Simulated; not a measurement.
Computed results, one entry a study.

**Structural relaxation of generalised stacking fault on (110) of a KCl-RbCl solid solution (80 atoms)**

The cell holds 80 atoms: 13 Rb, 40 Cl and 27 K. Its edges and angles: a = 7.339 Å, b = 10.379 Å, c = 26.228 Å, α = 90.0°, β = 83.3°, γ = 90.0°. It derives from KCl and RbCl. CsCl-type KCl (a = 3.6697 A), cell with z along [110], 2 x 2 x 5 periods; the third cell vector is tilted by 0.833 of [001] and lengthened by 0.1 A, so the cell holds one fault; displaced by a Gaussian of 0.01 A; 13 of 40 K sites given to Rb at random (lattice constant by Vegard's rule between KCl and RbCl); then relaxed. The structure's axis is c.

| Item | Value |
| --- | --- |
| method | Kohn-Sham DFT, PBE, PAW (set soft_2), plane waves |
| program | unnamed code |
| settings of one run | cutoff 420 eV, 2×1×1 k-mesh, Gaussian occupations, smearing width 0.025 eV |
| cost | 3 runs, 2.7 min in all on 8 threads of Arm Neoverse V2, shared host (the runs of this entry) |
| notes | The host structure and its lattice constant were typed by rule, without a check against the phase diagram. |
| energy change in the relaxation | -7.583 meV/atom |
| r.m.s. displacement | 0.185 Å |
| largest displacement | 0.332 Å |
| free energy per atom | -1591.5259 eV/atom |
| density | 3 g/cm³ |
| pressure | 4.769 GPa |
| r.m.s. force component | 0.00474 eV/Å |
| spacing of highest filled and lowest empty level | 5.59 eV |
| wall time of the 3 DFT runs | 2.7 min |

Relaxation lowers the energy by 7.58 meV/atom and moves atoms by 0.18 Å r.m.s.; the r.m.s. force component goes from 0.11 to 0.0047 eV/Å, the pressure goes from 5.0 to 4.8 GPa, and the gap from 5.58 to 5.59 eV. By the final cutoffs 0 of 317 bonded pairs parted and 3 joined. Afterwards all atoms of each element have one and the same coordination, so bonds have reconnected across the defect, which no longer shows in the counts. Layers on the two sides of the fault moved in opposite directions along the plane, so much of the imposed slip has spread into a shear of the crystal. First to last step the energy falls by 0.607 eV; the largest move, 0.33 Å, is that of Cl4.

[Hosts, paths, dates, database ids (printed as entryN), source tags and the programs' standing remarks are cut or masked in the printed files.]
